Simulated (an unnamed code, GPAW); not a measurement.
# Ca3SiS (model structure): optical spectrum from first principles, part 2 of 3

Wanted: where Ca3SiS (model structure) starts to absorb, how strongly, and its refractive index. The cell was made here by substitution or stacking, whether or not such a phase is known. It was built so: All Ge replaced by Si and O replaced by S in the Pm-3m structure of Ca3GeO. The cell is first relaxed with the unnamed code.

GPAW 26.7.0; DFT, PBE, plane-wave PAW (GPAW data sets), scalar-relativistic, RPA, optical limit.

So far: Set-up; Relaxation.

## Step 3: Ground state

First the ground state: is it a metal or has it a gap?

This step: DFT, PBE, plane-wave PAW (GPAW data sets), scalar-relativistic, ground state (GPAW 26.7.0).

Contents of gs.py:

```python
from ase import Atoms
from ase.dft.bandgap import bandgap
from gpaw import GPAW, PW, FermiDirac

atoms = Atoms(['Ca', 'Ca', 'Ca', 'S', 'Si'],
              cell=[[5.231778931200, 0.000000000000, 0.000000000000],
                    [0.000000000000, 5.231778931200, 0.000000000000],
                    [0.000000000000, 0.000000000000, 5.231778931200]],
              scaled_positions=[[0.500000000000, 0.000000000000, 0.500000000000],
                                [1.000000000000, 0.500000000000, 0.500000000000],
                                [0.500000000000, 0.500000000000, 0.000000000000],
                                [0.500000000000, 0.500000000000, 0.500000000000],
                                [0.000000000000, 1.000000000000, 1.000000000000]],
              pbc=[True, True, True])
atoms.calc = GPAW(mode=PW(450), xc='PBE', kpts={'size': (5, 5, 5), 'gamma': True},
                  occupations=FermiDirac(0.05), maxiter=150, txt='gs.txt')
print('energy (eV)', atoms.get_potential_energy())
print('Fermi level (eV)', atoms.calc.get_fermi_level())
print('valence electrons', atoms.calc.get_number_of_electrons())
print('gap (eV)', bandgap(atoms.calc, output=None)[0])
print('direct gap (eV)', bandgap(atoms.calc, direct=True, output=None)[0])
atoms.calc.write('gs.gpw')
```

The run is started by

```console
$ OMP_NUM_THREADS=1 python gs.py
```

Numbers of over 12 decimals in the logs are rounded to 6 here.

Log:

```text
__  _  _
 | _ |_)|_||  |
 |__||  | ||/\| - 26.7.0

Versions:
  Python: 3.12.14
  ASE:    3.29.0
  Numpy:  2.5.5
  Scipy:  1.18.1
  Libxc:  7.0.0

Input parameters:
  mode=PW(ecut=450.000000),
  kpts=MonkhorstPack(size=(5, 5, 5), gamma=True),
  maxiter=150,
  occupations=Occupations(name='fermi-dirac', width=0.05, fixmagmom=False),
  xc=XC(name='PBE')

Diagonalizing LCAO Hamiltonian
Converting LCAO to pw mode
    .------------.
   /|            |
  / |            |
 *  |            |
 |  |            |
 |Ca|    S       |
 |  .--Ca--------.
 | /            /
 |/      Ca    /
 Si-----------*

Atoms  # Å, Bohr magnetons
|   | symbol |        x |        y |        z |    initial magnetic moments |
| 0 |     Ca | 2.615889 | 0.000000 | 2.615889 | ( 0.0000,  0.0000,  0.0000) |
| 1 |     Ca | 5.231779 | 2.615889 | 2.615889 | ( 0.0000,  0.0000,  0.0000) |
| 2 |     Ca | 2.615889 | 2.615889 | 0.000000 | ( 0.0000,  0.0000,  0.0000) |
| 3 |      S | 2.615889 | 2.615889 | 2.615889 | ( 0.0000,  0.0000,  0.0000) |
| 4 |     Si | 0.000000 | 5.231779 | 5.231779 | ( 0.0000,  0.0000,  0.0000) |

Unit cell  # Å
| periodic |        x |        y |        z |  lengths |    angles |
|      yes | 5.231779 | 0.000000 | 0.000000 | 5.231779 | 90.000000 |
|      yes | 0.000000 | 5.231779 | 0.000000 | 5.231779 | 90.000000 |
|      yes | 0.000000 | 0.000000 | 5.231779 | 5.231779 | 90.000000 |

Number of symmetries: 48
Symmetry operations  # r_c * U_cc + t_c -> r_c
|    | kind |            matrix            |
|  0 |  E   |  1, 0, 0,  0, 1, 0,  0, 0, 1 |
|  1 |  σ   |  1, 0, 0,  0, 1, 0,  0, 0,-1 |
|  2 |  σ   |  1, 0, 0,  0, 0, 1,  0, 1, 0 |
|  3 |  C4  |  1, 0, 0,  0, 0, 1,  0,-1, 0 |
|  4 |  C4  |  1, 0, 0,  0, 0,-1,  0, 1, 0 |
|  5 |  σ   |  1, 0, 0,  0, 0,-1,  0,-1, 0 |
|  6 |  σ   |  1, 0, 0,  0,-1, 0,  0, 0, 1 |
|  7 |  C2  |  1, 0, 0,  0,-1, 0,  0, 0,-1 |
|  8 |  σ   |  0, 1, 0,  1, 0, 0,  0, 0, 1 |
|  9 |  C2  |  0, 1, 0,  1, 0, 0,  0, 0,-1 |
| 10 |  C3  |  0, 1, 0,  0, 0, 1,  1, 0, 0 |
| 11 |  S6  |  0, 1, 0,  0, 0, 1, -1, 0, 0 |
| 12 |  S6  |  0, 1, 0,  0, 0,-1,  1, 0, 0 |
| 13 |  C3  |  0, 1, 0,  0, 0,-1, -1, 0, 0 |
| 14 |  C4  |  0, 1, 0, -1, 0, 0,  0, 0, 1 |
| 15 |  S4  |  0, 1, 0, -1, 0, 0,  0, 0,-1 |
| 16 |  C3  |  0, 0, 1,  1, 0, 0,  0, 1, 0 |
| 17 |  S6  |  0, 0, 1,  1, 0, 0,  0,-1, 0 |
| 18 |  σ   |  0, 0, 1,  0, 1, 0,  1, 0, 0 |
| 19 |  C4  |  0, 0, 1,  0, 1, 0, -1, 0, 0 |
| 20 |  C2  |  0, 0, 1,  0,-1, 0,  1, 0, 0 |
| 21 |  S4  |  0, 0, 1,  0,-1, 0, -1, 0, 0 |
| 22 |  S6  |  0, 0, 1, -1, 0, 0,  0, 1, 0 |
| 23 |  C3  |  0, 0, 1, -1, 0, 0,  0,-1, 0 |
| 24 |  S6  |  0, 0,-1,  1, 0, 0,  0, 1, 0 |
| 25 |  C3  |  0, 0,-1,  1, 0, 0,  0,-1, 0 |
| 26 |  C4  |  0, 0,-1,  0, 1, 0,  1, 0, 0 |
| 27 |  σ   |  0, 0,-1,  0, 1, 0, -1, 0, 0 |
| 28 |  S4  |  0, 0,-1,  0,-1, 0,  1, 0, 0 |
| 29 |  C2  |  0, 0,-1,  0,-1, 0, -1, 0, 0 |
| 30 |  C3  |  0, 0,-1, -1, 0, 0,  0, 1, 0 |
| 31 |  S6  |  0, 0,-1, -1, 0, 0,  0,-1, 0 |
| 32 |  C4  |  0,-1, 0,  1, 0, 0,  0, 0, 1 |
| 33 |  S4  |  0,-1, 0,  1, 0, 0,  0, 0,-1 |
| 34 |  S6  |  0,-1, 0,  0, 0, 1,  1, 0, 0 |
| 35 |  C3  |  0,-1, 0,  0, 0, 1, -1, 0, 0 |
| 36 |  C3  |  0,-1, 0,  0, 0,-1,  1, 0, 0 |
| 37 |  S6  |  0,-1, 0,  0, 0,-1, -1, 0, 0 |
| 38 |  σ   |  0,-1, 0, -1, 0, 0,  0, 0, 1 |
| 39 |  C2  |  0,-1, 0, -1, 0, 0,  0, 0,-1 |
| 40 |  σ   | -1, 0, 0,  0, 1, 0,  0, 0, 1 |
| 41 |  C2  | -1, 0, 0,  0, 1, 0,  0, 0,-1 |
| 42 |  C2  | -1, 0, 0,  0, 0, 1,  0, 1, 0 |
| 43 |  S4  | -1, 0, 0,  0, 0, 1,  0,-1, 0 |
| 44 |  S4  | -1, 0, 0,  0, 0,-1,  0, 1, 0 |
| 45 |  C2  | -1, 0, 0,  0, 0,-1,  0,-1, 0 |
| 46 |  C2  | -1, 0, 0,  0,-1, 0,  0, 0, 1 |
| 47 |  i   | -1, 0, 0,  0,-1, 0,  0, 0,-1 |

BZ-sampling:
  Number of BZ points: 125
  Number of IBZ points: 10

  Monkhorst-Pack size: [5, 5, 5]
  Monkhorst-Pack shift: [0, 0, 0]

K-points  # in reciprocal-cell coordinates
|   |                                coordinates |     weight |
| 0 | (  0.00000000,   0.00000000,   0.00000000) | 0.00800000 |
| 1 | (  0.20000000,   0.00000000,   0.00000000) | 0.04800000 |
| 2 | (  0.20000000,   0.20000000,   0.00000000) | 0.09600000 |
| 3 | (  0.20000000,   0.20000000,   0.20000000) | 0.06400000 |
| 4 | (  0.40000000,   0.00000000,   0.00000000) | 0.04800000 |
| 5 | (  0.40000000,   0.20000000,   0.00000000) | 0.19200000 |
| 6 | (  0.40000000,   0.20000000,   0.20000000) | 0.19200000 |
| 7 | (  0.40000000,   0.40000000,   0.00000000) | 0.09600000 |
| 8 | (  0.40000000,   0.40000000,   0.20000000) | 0.19200000 |
| 9 | (  0.40000000,   0.40000000,   0.40000000) | 0.06400000 |

Plane wave coefficients: 3116
Cutoff: 450.000000 eV

Spin-components: 1 (collinear spins)
Bands:           23
Projectors:      25
Spin-degeneracy: 2
Datatype:        complex128

Parallelization:
  kpt:    1
  domain: 1
  band:   1

Density:
  Valence electrons: 40.0
  Components: 1
  Grid points: [27 27 27]
  Charge: 0.0  # |e|

Potential:
  Grid points: [27 27 27]

species:
  Ca:
    name:    Calcium
    id:
    Z:       20.0
    valence: 10
    core:    10
    charge:  0.0  # [|e|]
    compensation charges:
      type: gauss
      rc: 0.37  # [Å]
      lmax: 2
    cutoffs:
      filter: 2.10  # [Å]
      core: 1.17  # [Å]
    projectors
    | kind |    occ | energy [eV] | rcut [Å] |
    |   3s |  2.000 |     -47.086 |    1.175 |
    |   4s |  2.000 |      -3.766 |    1.175 |
    |   3p |  6.000 |     -28.008 |    1.154 |
    |    p |        |      -0.797 |    1.154 |
    |    d |        |       0.000 |    0.937 |

    Using partial waves for Ca as LCAO basis

  S:
    name:    Sulfur
    id:
    Z:       16.0
    valence: 6
    core:    10
    charge:  0.0  # [|e|]
    compensation charges:
      type: gauss
      rc: 0.24  # [Å]
      lmax: 2
    cutoffs:
      filter: 1.77  # [Å]
      core: 1.66  # [Å]
    projectors
    | kind |    occ | energy [eV] | rcut [Å] |
    |   3s |  2.000 |     -17.254 |    0.974 |
    |   3p |  4.000 |      -7.008 |    0.979 |
    |    s |        |       9.957 |    0.974 |
    |    p |        |      20.203 |    0.979 |
    |    d |        |       0.000 |    0.900 |

    Using partial waves for S as LCAO basis

  Si:
    name:    Silicon
    id:
    Z:       14.0
    valence: 4
    core:    10
    charge:  0.0  # [|e|]
    compensation charges:
      type: gauss
      rc: 0.33  # [Å]
      lmax: 2
    cutoffs:
      filter: 1.86  # [Å]
      core: 2.06  # [Å]
    projectors
    | kind |    occ | energy [eV] | rcut [Å] |
    |   3s |  2.000 |     -10.812 |    1.058 |
    |   3p |  2.000 |      -4.081 |    1.058 |
    |    s |        |      16.399 |    1.058 |
    |    p |        |      23.130 |    1.058 |
    |    d |        |       0.000 |    1.058 |

    Using partial waves for Si as LCAO basis

Reference energy: -74276.571844  # eV

eigensolver:
  PPCG
  Converge bands: occupied
  niter=2

density mixing:
  MSR1-Mixer
  Pratt-step length: 0.05
  Maximum mixing coefficient: 0.75
  Old densities: 10
  SVD Regularization: 0.005
  Good broyden scale: 1.0
  Trust region scale: 1.0
  Backstep threshold: 4.0
  History deletion threshold: 6.0
  Fourier metric: weight=20.0, sigma=0.015

occupation numbers:
  Fermi-Dirac:
    width: 0.0500  # eV

poisson solver:
  ecut: 3600.000000  # eV

xc functional:
  name: PBE with 2 nearest neighbor stencil

convergence criteria:
- Maximum [total energy] change in last 3 cyles: 0.0005 eV / valence electron
- Maximum integral of absolute [dens]ity change: 0.0001 electrons / valence electron
- Maximum integral of absolute [eigenst]ate change: 4e-08 eV^2 / valence electron
maximum number of iterations: 150

SCF iterations
|iter     |      energy | eigst |  dens |
|iter:   1||  -19.662396 | +0.18 |       |
|iter:   2||  -19.825001 | -1.07 | -1.12 |
|iter:   3||  -19.647678 | -1.12 | -1.17 |
|iter:   4||  -19.633175 | -2.11 | -1.50 |
|iter:   5||  -19.639178c| -2.86 | -1.70 |
|iter:   6||  -19.640539c| -3.60 | -2.35 |
|iter:   7||  -19.640851c| -4.16 | -3.23 |
|iter:   8||  -19.640960c| -4.64 | -3.41 |
|iter:   9||  -19.640988c| -5.20 | -3.74 |
|iter:  10||  -19.641003c| -5.79 | -3.96 |
|iter:  11||  -19.641003c| -6.29 | -4.32c|
|iter:  12||  -19.641004c| -6.99 | -4.87c|
|iter:  13||  -19.641004c| -7.45c| -5.08c|

Converged in 13 steps
Energy contributions relative to reference atoms: (reference = -74276.571844)

Energy contributions:
  Kinetic:          16.775743
  Coulomb:          -8.117015
  Zero:             -1.668159
  External:          0.000000
  Xc:              -26.630632
  Entropy:          -0.001883
  Spinorbit:         0.000000
  ----------------------------
  Free energy:     -19.641945
  Extrapolated:    -19.641004

dipole moment: (-28.691723, -28.691723, -28.691723)  # |e|*Ang

Fermi level: 5.045
Eigenvalues  # (at kpt = [0.000, 0.000, 0.000])
| band index |      eig [eV] | occ [0-2] |
|          0 |       -36.940 |     2.000 |
|        ... |               |           |
|         12 |        -9.654 |     2.000 |
|         13 |        -1.745 |     2.000 |
|         14 |         0.573 |     2.000 |
|         15 |         0.573 |     2.000 |
|         16 |         0.573 |     2.000 |
|         17 |         4.955 |     1.716 |
|         18 |         4.955 |     1.716 |
|         19 |         4.955 |     1.716 |
|         20 |         5.113 |     0.410 |
|         21 |         5.113 |     0.410 |
|         22 |         5.462 |     0.000 |

Gap: 0.158 eV
Transition (v -> c):
  (s=0, k=0, n=19, [0.00, 0.00, 0.00]) -> (s=0, k=0, n=20, [0.00, 0.00, 0.00])
No difference between direct/indirect transitions

--- standard output ---
energy (eV) -19.641004
Fermi level (eV) 5.044838
valence electrons 40.0
gap (eV) 0.157796
direct gap (eV) 0.157796
```

Numbers from this step:

| Quantity | Value |
| --- | --- |
| energy | -19.64 eV |
| Fermi energy | 5.045 eV |
| gap on the k-mesh | 0.1578 eV |
| direct gap on the mesh | 0.1578 eV |
| electrons | 40 |

There is a gap, 0.16 eV on this mesh (points off the mesh can give less), so no carriers' term is needed.

## Step 4: Bands for the response

At the fixed density, many empty bands are solved on the mesh of the response, since the spectrum sums over them.

This step: DFT, PBE, plane-wave PAW (GPAW data sets), scalar-relativistic, bands at fixed density (GPAW 26.7.0).

Contents of nscf.py:

```python
from ase.dft.bandgap import bandgap
from gpaw import GPAW, FermiDirac

calc = GPAW('gs.gpw').fixed_density(kpts={'size': (6, 6, 6), 'gamma': True}, nbands=73, convergence={'bands': 67},
                                    occupations=FermiDirac(0.001), txt='nscf.txt')
print('gap (eV)', bandgap(calc, output=None)[0])
print('direct gap (eV)', bandgap(calc, direct=True, output=None)[0])
print('top band over the Fermi level (eV)', min(calc.get_eigenvalues(kpt=k)[66] for k in range(len(calc.get_ibz_k_points()))) - calc.get_fermi_level())
calc.write('full.gpw', mode='all')
```

The run is started by

```console
$ OMP_NUM_THREADS=1 python nscf.py
```

Log:

```text
Diagonalizing LCAO Hamiltonian
Converting LCAO to pw mode
convergence criteria:
- Maximum integral of absolute [eigenst]ate change: 4e-08 eV^2 / valence electron
maximum number of iterations: 150

SCF iterations
|iter     |      energy | eigst |  dens |
|iter:   1||             | +3.51 |       |
|iter:   2||             | +2.23 |       |
|iter:   3||             | +1.14 |       |
|iter:   4||             | +0.15 |       |
|iter:   5||             | -0.59 |       |
|iter:   6||             | -1.13 |       |
|iter:   7||             | -1.63 |       |
|iter:   8||             | -2.07 |       |
|iter:   9||             | -2.57 |       |
|iter:  10||             | -3.07 |       |
|iter:  11||             | -3.65 |       |
|iter:  12||             | -4.24 |       |
|iter:  13||             | -4.86 |       |
|iter:  14||             | -5.43 |       |
|iter:  15||             | -6.02 |       |
|iter:  16||             | -6.56 |       |
|iter:  17||             | -7.06 |       |
|iter:  18||             | -7.44c|       |
SCF steps: 18
  __  _  _
 | _ |_)|_||  |
 |__||  | ||/\| - 26.7.0

Versions:
  Python: 3.12.14
  ASE:    3.29.0
  Numpy:  2.5.5
  Scipy:  1.18.1
  Libxc:  7.0.0

Input parameters:
  mode=PW(ecut=450.000000),
  convergence={'bands': 67},
  gpts=array([27, 27, 27]),
  kpts=MonkhorstPack(size=(6, 6, 6), gamma=True),
  maxiter=150,
  nbands=73,
  occupations=Occupations(name='fermi-dirac', width=0.001, fixmagmom=False),
  parallel={},
  xc=XC(name='PBE')

--- standard output ---
gap (eV) 0.153473
direct gap (eV) 0.153473
top band over the Fermi level (eV) 17.051192
```

Numbers from this step:

- gap on the k-mesh: 0.1535 eV
- direct gap on the mesh: 0.1535 eV

(Continued in part 3 of 3.)

[Machine, clock and banner lines and Python warnings are left out of the logs.]

[Logs are printed without paths, hosts, clocks, repeated set-up lines and the standing remarks that a program may print on its own settings, such as how far it seeks lower states.]

[Hosts, paths, dates, database ids (printed as entryN), source tags and the programs' standing remarks are cut or masked in the printed files.]
